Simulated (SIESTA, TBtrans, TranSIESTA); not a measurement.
# Transport through 3 layers of MgO(001) between Pt(100) leads (relaxed at zero bias, lead layers held)

Aim: how much does the transmission of 3 layers of MgO(001) between Pt(100) leads (relaxed at zero bias, lead layers held) hang on the level of theory, and what does each level cost? The current runs along the third cell vector; the first and last atoms are layers of the leads.

Program: SIESTA 5.4.2, TranSIESTA 5.4.2 and TBtrans 5.4.2. Level of theory: PBE, numerical atomic orbitals (DZP), PseudoDojo norm-conserving files converted to PSML; other levels are named step by step, in the first sound run; inputs show where later runs differ. Results are calculated unless marked as measured.

Report form: the programs' logs are mostly left out.

### 1. The starting structure

The cell holds 19 atoms: 13 Pt, 3 O and 3 Mg. Its edges and angles: a = 2.807 Å, b = 2.807 Å, c = 32.280 Å, α = 90.0°, β = 90.0°, γ = 90.0°. Regions: left electrode layer, 4 atoms (4 Pt); scattering region, 11 atoms (5 Pt, 3 O and 3 Mg); right electrode layer, 4 atoms (4 Pt). The structure's axis is c.

### 2. Relaxing the channel

The cell was put together by a script, and a conductance hangs on how the channel binds, so the channel relaxes first, in a cell of fixed length. The input lists the atoms that are held; the electrode layers are among them, since they must match the electrode run.

Contents of RELAX.fdf:

```
SystemLabel RELAX
NumberOfAtoms 19
NumberOfSpecies 3
%block ChemicalSpeciesLabel
  1 78 Pt
  2 8 O
  3 12 Mg
%endblock ChemicalSpeciesLabel
LatticeConstant 1.0 Ang
%block LatticeVectors
  2.807214 0.000000 0.000000
  0.000000 2.807214 0.000000
  0.000000 0.000000 32.280000
%endblock LatticeVectors
AtomicCoordinatesFormat Ang
%block AtomicCoordinatesAndAtomicSpecies
  0.000000 0.000000 0.992500 1
  1.403607 1.403607 2.977500 1
  0.000000 0.000000 4.962500 1
  1.403607 1.403607 6.947500 1
  0.000000 0.000000 8.932500 1
  1.403607 1.403607 10.917500 1
  1.403607 1.403607 12.967500 2
  0.000000 0.000000 12.967500 3
  0.000000 0.000000 15.147500 2
  1.403607 1.403607 15.147500 3
  1.403607 1.403607 17.327500 2
  0.000000 0.000000 17.327500 3
  1.403607 1.403607 19.377500 1
  0.000000 0.000000 21.362500 1
  1.403607 1.403607 23.347500 1
  0.000000 0.000000 25.332500 1
  1.403607 1.403607 27.317500 1
  0.000000 0.000000 29.302500 1
  1.403607 1.403607 31.287500 1
%endblock AtomicCoordinatesAndAtomicSpecies
XC.Functional GGA
XC.Authors PBE
PAO.BasisSize DZP
PAO.EnergyShift 0.01 Ry
PAO.SplitNorm 0.15
Mesh.Cutoff 250 Ry
ElectronicTemperature 800 K
Spin non-polarized
MaxSCFIterations 70
SCF.MustConverge true
SCF.DM.Tolerance 0.001
SCF.H.Tolerance 0.01 eV
SCF.Mixer.Method Pulay
SCF.Mixer.Weight 0.05
SCF.Mixer.History 10
WriteMullikenPop 1
%block kgrid.MonkhorstPack
  6 0 0 0.0
  0 6 0 0.0
  0 0 2 0.0
%endblock kgrid.MonkhorstPack
Diag.ParallelOverK true
MD.TypeOfRun Broyden
MD.Steps 16
MD.MaxForceTol 0.08 eV/Ang
MD.MaxDispl 0.15 Ang
Geometry.Must.Converge false
WriteForces true
WriteMDXmol true
%block Geometry.Constraints
  atom [1 -- 4]
  atom [16 -- 19]
%endblock Geometry.Constraints
```

Run with:

```bash
$ OMP_NUM_THREADS=1 mpirun -n 4 siesta RELAX.fdf > relax.out
```

Wall time 7.7 min (4 MPI ranks of Arm Neoverse V1, shared host); peak memory 0.96 GiB.

The steps of the relaxation:

```
step  energy less that of the first step (eV)
   1                                   0.0000
   2                                  -0.5858
   3                                  -0.6786
   4                                  -0.7158
   5                                  -0.7417
   6                                  -0.7542
   7                                  -0.7588
```

The atoms that moved most (Å):

```
atom     dx     dy      dz  length
Pt13  0.000  0.000   0.169   0.169
 Pt6  0.000  0.000  -0.148   0.148
Pt14  0.000  0.000   0.142   0.142
  O7  0.000  0.000   0.108   0.108
 O11  0.000  0.000  -0.107   0.107
 Pt5  0.000  0.000  -0.099   0.099
Pt15  0.000  0.000   0.066   0.066
Mg12  0.000  0.000   0.020   0.020
```

Final coordinates:

```xyz
19
Lattice="2.8072 0.0000 0.0000 0.0000 2.8072 0.0000 0.0000 0.0000 32.2800" Properties=species:S:1:pos:R:3 pbc="T T T"
Pt    0.0000    0.0000    0.9925
Pt    1.4036    1.4036    2.9775
Pt    0.0000    0.0000    4.9625
Pt    1.4036    1.4036    6.9475
Pt    0.0000    0.0000    8.8336
Pt    1.4036    1.4036   10.7695
O     1.4036    1.4036   13.0756
Mg    0.0000    0.0000   12.9603
O     0.0000    0.0000   15.1439
Mg    1.4036    1.4036   15.1437
O     1.4036    1.4036   17.2208
Mg    0.0000    0.0000   17.3476
Pt    1.4036    1.4036   19.5463
Pt    0.0000    0.0000   21.5044
Pt    1.4036    1.4036   23.4139
Pt    0.0000    0.0000   25.3325
Pt    1.4036    1.4036   27.3175
Pt    0.0000    0.0000   29.3025
Pt    1.4036    1.4036   31.2875
```

This step gave:

* free energy: -52384.8267 eV
* Fermi energy: -2.624 eV
* orbitals: 313
* largest force component on a free atom: 0.07802 eV/Å
* geometry steps: 8

The path lists 7 of the run's 8 geometries; the energy of the last one is missing from the table. From the first geometry to the last the energy changes by -0.763 eV.

### 3. One principal layer of the lead

This step: PBE, numerical atomic orbitals (DZP), PseudoDojo norm-conserving files converted to PSML; periodic bulk run (SIESTA 5.4.2).

System of this step: principal layer of the lead. The structure is cubic, space group Fm-3m (No. 225). Conventional cell: a = 3.970 Å, b = 3.970 Å, c = 3.970 Å, α = 90.00°, β = 90.00°, γ = 90.00°. Nearest to Pt lie 12 Pt at 2.81 Å.

First the electrode alone: a periodic run of one principal layer, saved for the self-energies. Its Fermi level is the reference for all that follows.

Contents of ELEC.fdf:

```
SystemLabel ELEC
NumberOfAtoms 4
NumberOfSpecies 3
%block ChemicalSpeciesLabel
  1 78 Pt
  2 8 O
  3 12 Mg
%endblock ChemicalSpeciesLabel
LatticeConstant 1.0 Ang
%block LatticeVectors
  2.807214 0.000000 0.000000
  0.000000 2.807214 0.000000
  0.000000 0.000000 7.940000
%endblock LatticeVectors
AtomicCoordinatesFormat Ang
%block AtomicCoordinatesAndAtomicSpecies
  0.000000 0.000000 0.992500 1
  1.403607 1.403607 2.977500 1
  0.000000 0.000000 4.962500 1
  1.403607 1.403607 6.947500 1
%endblock AtomicCoordinatesAndAtomicSpecies
XC.Functional GGA
XC.Authors PBE
PAO.BasisSize DZP
PAO.EnergyShift 0.01 Ry
PAO.SplitNorm 0.15
Mesh.Cutoff 300 Ry
ElectronicTemperature 300 K
Spin non-polarized
MaxSCFIterations 200
SCF.MustConverge true
SCF.DM.Tolerance 0.0001
SCF.H.Tolerance 0.001 eV
SCF.Mixer.Method Pulay
SCF.Mixer.Weight 0.05
SCF.Mixer.History 10
WriteMullikenPop 1
%block kgrid.MonkhorstPack
  10 0 0 0.0
  0 10 0 0.0
  0 0 12 0.0
%endblock kgrid.MonkhorstPack
Diag.ParallelOverK true
TS.HS.Save true
TS.DE.Save true
```

Run with:

```bash
$ OMP_NUM_THREADS=1 mpirun -n 4 siesta ELEC.fdf > dzp.lead.out
```

Elapsed: 13 s, on 4 MPI ranks; peak memory 0.71 GiB.

This step gave:

- free energy: -14209.9381 eV
- Fermi energy: -2.057 eV
- orbitals: 76
- largest coupling past the next principal layer: 0 eV

SIESTA lists orbital radii in bohr. The longest on the lead's atoms, 6.39 bohr, is 3.38 Å, so two such orbitals overlap up to 6.77 Å; the nearest atoms of layers two apart are 10.12 Å apart. The projectors of the pseudopotentials let the Hamiltonian reach a little farther than the overlap.

The open system couples each principal layer to its neighbours alone. The stored Hamiltonian has no element past the next layer.

### 4. The junction at zero bias

This step: PBE, numerical atomic orbitals (DZP), PseudoDojo norm-conserving files converted to PSML; open system by non-equilibrium Green functions (TranSIESTA 5.4.2).

System of this step: 3 layers of MgO(001) between Pt(100) leads as built, then relaxed. The cell holds 19 atoms: 13 Pt, 3 O and 3 Mg. Its edges and angles: a = 2.807 Å, b = 2.807 Å, c = 32.280 Å, α = 90.0°, β = 90.0°, γ = 90.0°. Regions: left electrode layer, 4 atoms (4 Pt); scattering region, 11 atoms (5 Pt, 3 O and 3 Mg); right electrode layer, 4 atoms (4 Pt). The structure's axis is c.

The scattering region is made self-consistent with the leads attached; the density comes from a contour in the complex plane, and the charge is free to flow in or out.

Contents of DEV.fdf:

```
SystemLabel DEV
NumberOfAtoms 19
NumberOfSpecies 3
%block ChemicalSpeciesLabel
  1 78 Pt
  2 8 O
  3 12 Mg
%endblock ChemicalSpeciesLabel
LatticeConstant 1.0 Ang
%block LatticeVectors
  2.807214 0.000000 0.000000
  0.000000 2.807214 0.000000
  0.000000 0.000000 32.280000
%endblock LatticeVectors
AtomicCoordinatesFormat Ang
%block AtomicCoordinatesAndAtomicSpecies
  0.000000 0.000000 0.992500 1
  1.403607 1.403607 2.977500 1
  0.000000 0.000000 4.962500 1
  1.403607 1.403607 6.947500 1
  -0.000000 0.000000 8.833624 1
  1.403607 1.403607 10.769524 1
  1.403607 1.403607 13.075575 2
  0.000000 -0.000000 12.960266 3
  0.000000 -0.000000 15.143878 2
  1.403607 1.403607 15.143685 3
  1.403607 1.403607 17.220815 2
  -0.000000 0.000000 17.347561 3
  1.403607 1.403607 19.546314 1
  0.000000 0.000000 21.504408 1
  1.403607 1.403607 23.413937 1
  0.000000 0.000000 25.332500 1
  1.403607 1.403607 27.317500 1
  0.000000 0.000000 29.302500 1
  1.403607 1.403607 31.287500 1
%endblock AtomicCoordinatesAndAtomicSpecies
XC.Functional GGA
XC.Authors PBE
PAO.BasisSize DZP
PAO.EnergyShift 0.01 Ry
PAO.SplitNorm 0.15
Mesh.Cutoff 300 Ry
ElectronicTemperature 300 K
Spin non-polarized
MaxSCFIterations 200
SCF.MustConverge true
SCF.DM.Tolerance 0.002
SCF.H.Tolerance 0.03 eV
TS.SCF.DM.Tolerance 0.0001
TS.SCF.H.Tolerance 2.205e-04 Ry
SCF.Mixer.Method Pulay
SCF.Mixer.Weight 0.05
SCF.Mixer.History 10
WriteMullikenPop 1
%block kgrid.MonkhorstPack
  10 0 0 0.0
  0 10 0 0.0
  0 0 2 0.0
%endblock kgrid.MonkhorstPack
%block TS.Elecs
  Left
  Right
%endblock TS.Elecs
%block TS.Elec.Left
  HS ELEC.TSHS
  DM-init bulk
  chemical-potential Left
  semi-inf-direction -A3
  electrode-position 1
  bulk true
  Eta 0.0001 eV
  Out-of-core true
  tbt.Out-of-core false
%endblock TS.Elec.Left
%block TS.Elec.Right
  HS ELEC.TSHS
  DM-init bulk
  chemical-potential Right
  semi-inf-direction +A3
  electrode-position end -1
  bulk true
  Eta 0.0001 eV
  Out-of-core true
  tbt.Out-of-core false
%endblock TS.Elec.Right
%block TS.ChemPots
  Left
  Right
%endblock TS.ChemPots
%block TS.ChemPot.Left
  mu V/2
  contour.eq
    begin
      C-Left
      T-Left
    end
%endblock TS.ChemPot.Left
%block TS.Contour.C-Left
  part circle
  from -120.0 eV + V/2 to -10 kT + V/2
  points 40
  method g-legendre
%endblock TS.Contour.C-Left
%block TS.Contour.T-Left
  part tail
  from prev to inf
  points 10
  method g-fermi
%endblock TS.Contour.T-Left
%block TS.ChemPot.Right
  mu -V/2
  contour.eq
    begin
      C-Right
      T-Right
    end
%endblock TS.ChemPot.Right
%block TS.Contour.C-Right
  part circle
  from -120.0 eV - V/2 to -10 kT - V/2
  points 40
  method g-legendre
%endblock TS.Contour.C-Right
%block TS.Contour.T-Right
  part tail
  from prev to inf
  points 10
  method g-fermi
%endblock TS.Contour.T-Right
TS.Elecs.Neglect.Principal true
TS.Contours.Eq.Pole 2.5 eV
%block TS.Contours.nEq
  neq
%endblock TS.Contours.nEq
%block TS.Contour.nEq.neq
  part line
  from -|V|/2 - 5 kT to |V|/2 + 5 kT
  delta 0.02 eV
  method mid-rule
%endblock TS.Contour.nEq.neq
Diag.ParallelOverK true
SaveElectrostaticPotential true
DM.UseSaveDM true
SolutionMethod transiesta
TS.Voltage 0 eV
TS.SCF.dQ.Converge false
TS.Contours.nEq.Eta 0.005 eV
```

Run with:

```bash
$ OMP_NUM_THREADS=1 mpirun -n 4 siesta DEV.fdf > dzp.scf0.out
```

Wall time 5.4 min (4 MPI ranks); peak memory 0.98 GiB.

This step gave:

| Quantity | Value |
| --- | --- |
| orbitals | 313 |
| excess charge of the open region | 0.0208 e |

The open region is not held to a fixed charge; it ends 0.021 electron over neutrality, which is small.

### 5. Transmission at zero bias

This step: PBE, numerical atomic orbitals (DZP), PseudoDojo norm-conserving files converted to PSML; open system by non-equilibrium Green functions (TBtrans 5.4.2).

T(E) comes from the Green function of the saved Hamiltonian with both leads attached, energy by energy.

Contents of TBT.fdf:

```
TS.Voltage 0 eV
%block TBT.k
  18 0 0 0.0
  0 18 0 0.0
  0 0 1 0.0
%endblock TBT.k
%block TBT.Contour.line
  from -0.62 eV to 0.62 eV
  delta 0.04 eV
  method mid-rule
%endblock TBT.Contour.line
TBT.T.Bulk true
TBT.DOS.Gf true
TBT.T.Eig 0
TBT.Elecs.Eta 0.0001 eV
%include DEV.fdf
```

Run with:

```bash
$ OMP_NUM_THREADS=1 mpirun -n 4 tbtrans TBT.fdf > dzp.tbt0.out
```

Elapsed: 79 s, on 4 MPI ranks; peak memory 0.18 GiB.

This step gave:

| Item | Value |
| --- | --- |
| transmission at the Fermi level | 0.007671 |
| open channels of the lead | 2.132 |
| conductance | 0.009738 G₀ |
| conductance per area | 9.57e12 S/m² |

One spin. The transmission by energy, zero at the Fermi level:

```
energy (eV)  transmission
     -0.600       0.00358
     -0.560       0.00375
     -0.520       0.00356
     -0.480       0.00447
     -0.440       0.00506
     -0.400       0.00438
     -0.360       0.00454
     -0.320       0.00488
     -0.280       0.00543
     -0.240       0.00752
     -0.200       0.00669
     -0.160       0.00650
     -0.120       0.00600
     -0.080       0.00807
     -0.040       0.00802
      0.000       0.00767
      0.040        0.0178
      0.080       0.00786
      0.120       0.00760
      0.160       0.00831
      0.200       0.00847
      0.240       0.00901
      0.280       0.00945
      0.320        0.0101
      0.360        0.0105
      0.400        0.0109
      0.440        0.0114
      0.480        0.0119
      0.520        0.0123
      0.560        0.0128
      0.600        0.0132
```

At the mean Fermi level; k in fractions of b1, b2. Transmission by k, the first 40 of 164 rows:

```
      k1       k2    weight         t
 -0.4444        0  0.006173   0.01787
 -0.3889        0  0.006173   0.00823
 -0.3333        0  0.006173  0.003113
 -0.2778        0  0.006173   2.67e-5
 -0.2222        0  0.006173   0.00453
 -0.1667        0  0.006173     0.024
 -0.1111        0  0.006173    0.0565
-0.05556        0  0.006173   0.04123
       0        0  0.003086    0.1438
     0.5        0  0.003086   7.10e-8
 -0.4444  0.05556  0.006173   3.23e-4
 -0.3889  0.05556  0.006173  0.007997
 -0.3333  0.05556  0.006173   0.01189
 -0.2778  0.05556  0.006173   2.05e-4
 -0.2222  0.05556  0.006173   0.00356
 -0.1667  0.05556  0.006173   0.01823
 -0.1111  0.05556  0.006173   0.04604
-0.05556  0.05556  0.006173   0.06133
       0  0.05556  0.006173   0.04123
 0.05556  0.05556  0.006173   0.06133
  0.1111  0.05556  0.006173   0.04604
  0.1667  0.05556  0.006173   0.01823
  0.2222  0.05556  0.006173   0.00356
  0.2778  0.05556  0.006173   2.05e-4
  0.3333  0.05556  0.006173   0.01189
  0.3889  0.05556  0.006173  0.007997
  0.4444  0.05556  0.006173   3.23e-4
     0.5  0.05556  0.006173  0.005649
 -0.4444   0.1111  0.006173   0.02522
 -0.3889   0.1111  0.006173   0.00349
 -0.3333   0.1111  0.006173     0.002
 -0.2778   0.1111  0.006173   2.70e-4
 -0.2222   0.1111  0.006173   0.00205
 -0.1667   0.1111  0.006173   0.01063
 -0.1111   0.1111  0.006173    0.0285
-0.05556   0.1111  0.006173   0.04604
       0   0.1111  0.006173    0.0565
 0.05556   0.1111  0.006173   0.04604
  0.1111   0.1111  0.006173    0.0285
  0.1667   0.1111  0.006173   0.01063
```

Mulliken DOS an atom, one spin over height of the atomic layer and energy from the Fermi level.

Ten even steps from '_' (0.01 states/eV) to '@' (1.40 states/eV), each cell a mean:
```
________________
________________
....____________
....______......
::::______....::
::::______..::::
++::______::::--
++::______::--==
++--______--==++
**--______--++**
@@++______==##@@
%%==______==##@@
%%==______==**%%
##==______++####
**==______++****
**==______++**++
++==______++++==
**==______++++==
**==______++**++
++==______++++==
====______++==--
====______====::
```
Columns: height of the atomic layer (Å) from 8.83 to 23.4 (not evenly spaced); rows upwards: energy from the Fermi level (eV) from -0.6 to 0.6.

One spin. The open channels of the lead by energy, zero at the Fermi level:

```
energy (eV)  open channels of the lead
     -0.600                       2.01
     -0.560                       2.15
     -0.520                       2.15
     -0.480                       2.27
     -0.440                       2.34
     -0.400                       2.28
     -0.360                       2.18
     -0.320                       2.13
     -0.280                       2.31
     -0.240                       2.43
     -0.200                       2.47
     -0.160                       2.60
     -0.120                       2.33
     -0.080                       2.31
     -0.040                       2.33
      0.000                       2.13
      0.040                       1.95
      0.080                       1.90
      0.120                       1.66
      0.160                       1.48
      0.200                       1.35
      0.240                       1.22
      0.280                       1.09
      0.320                       1.08
      0.360                       1.10
      0.400                      0.904
      0.440                      0.891
      0.480                      0.781
      0.520                      0.781
      0.560                      0.781
      0.600                      0.781
```

One spin; device region. Density of states, device against energy, zero at the Fermi level; read off at these points:

```
energy (eV)  density of states, device (states/eV)
     -0.600                                   3.03
     -0.560                                   3.06
     -0.520                                   3.25
     -0.480                                   3.63
     -0.440                                   4.16
     -0.400                                   4.29
     -0.360                                   3.88
     -0.320                                   3.64
     -0.280                                   3.93
     -0.240                                   4.24
     -0.200                                   4.25
     -0.160                                   4.59
     -0.120                                   4.86
     -0.080                                   4.74
     -0.040                                   4.80
      0.000                                   5.46
      0.040                                   5.38
      0.080                                   4.03
      0.120                                   3.52
      0.160                                   3.14
      0.200                                   2.63
      0.240                                   2.97
      0.280                                   1.69
      0.320                                   1.90
      0.360                                   1.85
      0.400                                   1.17
      0.440                                   1.19
      0.480                                  0.736
      0.520                                  0.717
      0.560                                  0.718
      0.600                                  0.694
```

The conductance is 0.00974 G0. That is a thermal mean; T at the Fermi level itself gives 0.00767 G0, and T(E) is not smooth near it. By hand: With G0 = 2e²/h = 77.48 µS, G = 0.00974 × 77.48 µS = 0.755 µS, a resistance of 1.33 MΩ a cell. Per area that is a resistance of 0.104 Ω µm². The largest transmission lies at normal incidence, 0.14.

### 6. The junction at zero bias, case periodic cell

This step: PBE, numerical atomic orbitals (DZP), PseudoDojo norm-conserving files converted to PSML; periodic run of the junction (SIESTA 5.4.2).

Changed here: periodic cell. A periodic run needs no contour and no self-energies in its cycle; at zero bias it agrees with the open one where the leads screen well.

DEV.fdf: that of step 4 with these lines changed.

```diff
@@ -46,6 +46,4 @@
 SCF.MustConverge true
-SCF.DM.Tolerance 0.002
-SCF.H.Tolerance 0.03 eV
-TS.SCF.DM.Tolerance 0.0001
-TS.SCF.H.Tolerance 2.205e-04 Ry
+SCF.DM.Tolerance 0.0001
+SCF.H.Tolerance 0.001 eV
 SCF.Mixer.Method Pulay
@@ -143,5 +141,3 @@
 DM.UseSaveDM true
-SolutionMethod transiesta
-TS.Voltage 0 eV
-TS.SCF.dQ.Converge false
-TS.Contours.nEq.Eta 0.005 eV
+SolutionMethod diagon
+TS.HS.Save true
```

Run with:

```bash
$ OMP_NUM_THREADS=1 mpirun -n 4 siesta DEV.fdf > periodic.scf0.out
```

The job ended after 3.2 min (4 MPI ranks; peak memory 0.98 GiB).

Counted from each run's Fermi level, the end layer's on-site energies lie 0.080 eV from those of the bulk electrode, a step that scatters a little.

(Part 1 of 2 ends here.)

[Logs are printed without paths, hosts, clocks, repeated set-up lines and the standing remarks that a program may print on its own settings, such as how far it seeks lower states.]

[Hosts, paths, dates, database ids (printed as entryN), source tags and the programs' standing remarks are cut or masked in the printed files.]
